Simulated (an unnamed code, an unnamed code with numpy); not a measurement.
# AlN (2H polytype, cell built by hand): Seebeck coefficient, 600 K against p-type doping, fitted and tested on a withheld row

System: AlN (2H polytype, cell built by hand), 2 Al and 2 N in the cell, space group P6_3mc. Cell as run: a = 3.106, b = 3.106, c = 4.978 Å, angles 90.0, 90.0, 120.0°, 4 atoms. From the study “AlN (2H polytype, cell built by hand): band edges, effective masses and transport”.

Method: DFT r2SCAN, scalar-relativistic, plane waves, PAW; PAW set soft_1 (unnamed code). Settings shared by all rows: cutoff 600 eV. Semilocal functionals usually give gaps that are too small, and light masses that are too light along with them. The cell was built by hand with ideal stacking and relaxed free-standing, without a substrate.

Boltzmann transport in rigid bands with a constant relaxation time, without phonon drag. Mean of the diagonal.

Results; the value marked ? is withheld:

```tsv
p-type doping (cm⁻³)	Seebeck coefficient, 600 K (μV/K)
1.000e17	885.8
1.000e18	?
3.000e18	592.9
1.000e19	489.6
3.000e19	396.3
1.000e20	297.3
3.000e20	216.0
1.000e21	150.0
```

What Seebeck coefficient, 600 K should the row at p-type doping = 1.000e18 cm⁻³ hold? Fit a suitable law to the other rows.

**Law.** For a non-degenerate semiconductor the Seebeck coefficient moves by (k/e) ln 10 = 198 μV/K for each decade of carriers, a straight line in log10 n. Only rows with |S| over 200 μV/K (a picked bound, near the onset of degeneracy) and past any maximum of |S| are used. In symbols, S = c0 + c1 log10 n, with Seebeck coefficient, 600 K in μV/K.

**Fit.** Least squares on 6 rows: the means are 19.0718 for log10 n and 479.65 for the value; the sums about the means are Sxx = 7.65163 and Sxy = -1483.05. So c1 = Sxy/Sxx = -193.821 and c0 = 479.65 − c1 × 19.0718 = 4176.18.

```tsv
p-type doping (cm⁻³)	log10 n	computed	fit	computed − fit
1.000e17	17	885.8	881.22	4.58
3.000e18	18.477	592.9	594.95	-2.05
1.000e19	19	489.6	493.58	-3.98
3.000e19	19.477	396.3	401.13	-4.83
1.000e20	20	297.3	299.76	-2.46
3.000e20	20.477	216.0	207.31	8.69
```

The slope is -194 μV/K a decade, 98 % of the non-degenerate 198.

**Prediction.** At p-type doping = 1.000e18 cm⁻³, log10 n = 18, so the law predicts 687.40 μV/K. The computed value is 687.4 μV/K, within one unit of its last digit of the prediction. The row lies between fitted rows, so this is an interpolation. The miss is of the size of the rounding of the printed values.

Wall times in the study that this comes from, which may hold more runs than are used here (unnamed code, r2SCAN, AlN, 4 atoms, cutoff 600 eV), all on 4 threads of Intel Xeon at 2.50GHz (Skylake/Cascade Lake), shared host:

| run | k-mesh | dense mesh | runs | wall time |
| --- | --- | --- | --- | --- |
| SCF | 6×6×4 | – | 1 | 3.2 s |
| cell relaxation | 9×9×4 | – | 2 | 7.9 to 23 s each |
| SCF, dense-mesh levels and bands, from a saved state | 9×9×4 | 18×18×10 | 1 | 14 s |
| SCF and states at listed k-points, from a saved state | 9×9×4 | – | 3 | 4.7 to 13 s each |

Each time is that of one step. Some steps read the files of earlier runs, which need not all be listed here.

[Launcher and loader lines and one remark on files are left out of these logs.]

[Logs are printed without paths, hosts, clocks, repeated set-up lines and the standing remarks that a program may print on its own settings, such as how far it seeks lower states.]

[Hosts, paths, dates, database ids (printed as entryN), source tags and the programs' standing remarks are cut or masked in the printed files.]
